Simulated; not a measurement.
The system is 1 layer of Pb on Ag(111).

The cell holds 9 atoms: 8 Ag and 1 Pb. Cell: a = 2.892 Å, b = 2.892 Å, c = 36.891 Å, α = 90.0°, β = 90.0°, γ = 60.0°. Vacuum lies along c.

```
Ag Pb
1.0
     2.89207    0.00000    0.00000
     1.44603    2.50460    0.00000
     0.00000    0.00000   36.89090
Ag Pb
8 1
Cartesian
  1.4460 0.8349 9.2296
  2.8921 1.6697 11.4723
  0.0000 0.0000 13.7227
  1.4460 0.8349 16.0841
  2.8921 1.6697 18.4455
  0.0000 0.0000 20.8068
  1.4460 0.8349 23.0700
  2.8921 1.6697 25.3395
  0.0000 0.0000 27.9365
```

Level of theory: plane-wave DFT, LDA, built-in PAW. Settings: cutoff 420 eV, 18×18×1 k-mesh, Fermi-Dirac occupations, smearing width 0.05 eV, surface 1 layer of Pb on Ag(111), PAW set soft 2. The in-plane lattice is held at a typed value, so part of the relaxation answers the strain against the functional's own lattice constant. Image-potential states are missing at this level, since the potential falls off too fast in the vacuum.

Shares of the projected weight; 9 atomic layers.

Question: What does the calculation give for the electronic bands?

An even count of 166 valence electrons could fill 83 bands, but bands overlap in energy here, so the system is a metal. Of the bands kept, 8 cross the Fermi level on this path.

The electronic bands at the labelled points (eV, zero at the Fermi level):

```tsv
point	band 80	band 81	band 82	band 83	band 84	band 85	band 86	band 87
Γ	-3.30	-3.06	-3.06	-2.92	-2.92	-2.64	-1.40	-0.07
halfway	-3.01	-3.00	-2.86	-2.21	-1.25	-0.16	1.09	2.42
M	-0.47	-0.15	0.27	0.65	0.95	1.17	1.36	1.49
halfway	0.73	1.04	1.21	1.44	1.71	2.03	2.37	2.43
K	-1.79	2.42	3.04	3.06	3.17	3.25	3.25	3.55
halfway	-2.92	-2.92	-2.44	-1.64	-0.68	0.41	1.65	2.84
Γ	-3.30	-3.06	-3.06	-2.92	-2.92	-2.64	-1.40	-0.07
```

Of the projections kept (top two layers, bottom two layers, interior), the largest for each band there; the rest of the weight can lie on other orbitals:

```tsv
point	band 80	band 81	band 82	band 83	band 84	band 85	band 86	band 87
Γ	interior 0.70	interior 0.66	interior 0.66	interior 0.61	interior 0.61	interior 0.44	interior 0.37	bottom two layers 0.52
M	top two layers 0.88	top two layers 0.44	interior 0.66	interior 0.70	interior 0.62	interior 0.63	interior 0.68	bottom two layers 0.69
K	top two layers 0.99	top two layers 0.91	interior 0.58	interior 0.85	interior 0.95	bottom two layers 0.63	interior 0.67	interior 0.86
Γ	interior 0.70	interior 0.66	interior 0.66	interior 0.61	interior 0.61	interior 0.44	interior 0.37	bottom two layers 0.52
```

Wall times in the study that this comes from, which may hold more runs than are used here (Ag8Pb, 9 atoms, k-mesh 18×18×1, cutoff 420 eV), all on 4 threads of Arm Neoverse V1, shared host:

| run | level | runs | wall time |
| --- | --- | --- | --- |
| relaxation of atoms | LDA | 1 | 2 min |
| SCF, bands and DOS | LDA | 1 | 2 min |
| SCF and bands | PBE, spin-orbit | 2 | 11 to 13 min each |
| SCF, bands and DOS (altered settings) | LDA | 1 | 2 min |

[Logs are printed without paths, hosts, clocks, repeated set-up lines and the standing remarks that a program may print on its own settings, such as how far it seeks lower states.]

[Hosts, paths, dates, database ids (printed as entryN), source tags and the programs' standing remarks are cut or masked in the printed files.]

[Maps of the electrostatic potential energy from the program leave out the sawtooth potential of an applied field or a dipole correction, so their vacuum need not be flat; planar profiles and work functions include it.]
